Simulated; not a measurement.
Computed results, one entry a study. Some values are withheld and marked by numbers in brackets.

**The stack of 2H-MoS2 under Zr2NS2 MXene, shifted by a third of the diagonal between two gates**

The cell holds 8 atoms: 4 S, 1 Mo, 2 Zr and 1 N. Its edges and angles: a = 3.314 Å, b = 3.314 Å, c = 54.089 Å, α = 90.0°, β = 90.0°, γ = 120.0°. Regions: layer 1: 2H-MoS2, 3 atoms (2 S and 1 Mo); layer 2: Zr2NS2 MXene, 5 atoms (2 S, 2 Zr and 1 N). Vacuum lies along c.

- method: plane-wave DFT, PBE-D3(BJ), built-in PAW (and 1 further level or step)
- program: unnamed code
- settings of one run: cutoff 420 eV, 54×54×1 k-mesh, Fermi-Dirac occupations, smearing width 0.02585 eV, 2 layers, gates two, alike, added electrons 0, PAW set soft 2, distance from the layer to a gate 4 Å
- cost: 10 runs, 66 min in all on 4 threads of Arm Neoverse V1, shared host (the runs of this entry)
- notes: The program’s warnings: xc potential rough in thin density. The first relaxation ran with spin and lost its moment, and the later runs have none; other magnetic states were not tried. Spin-orbit coupling is left out, which matters for the bands of elements this heavy. The MXene’s terminations sit over the metal atoms of its far layer; the site over carbon or nitrogen, which some compounds prefer, was not run.
- gap with uncharged gates: none
- gate voltage at 15×10¹³ holes per cm²: [1]
- gate voltage at 15×10¹³ electrons per cm²: +4.52 V
- total capacitance near 11.5×10¹³ holes per cm²: 5.49 µF/cm²

**Question.** What are the withheld values?

[1] gate voltage at 15×10¹³ holes per cm² (2H-MoS2 under Zr2NS2 MXene, AB): -4.37 V. Putting 15×10¹³ holes per cm² on the layer takes -4.37 V on the gates; how far the Fermi level moves against the bands is taken for single layers without spin and with an even electron count alone.

[Hosts, paths, dates, database ids (printed as entryN), source tags and the programs' standing remarks are cut or masked in the printed files.]

[Maps of the electrostatic potential energy from the program leave out the sawtooth potential of an applied field or a dipole correction, so their vacuum need not be flat; planar profiles and work functions include it.]
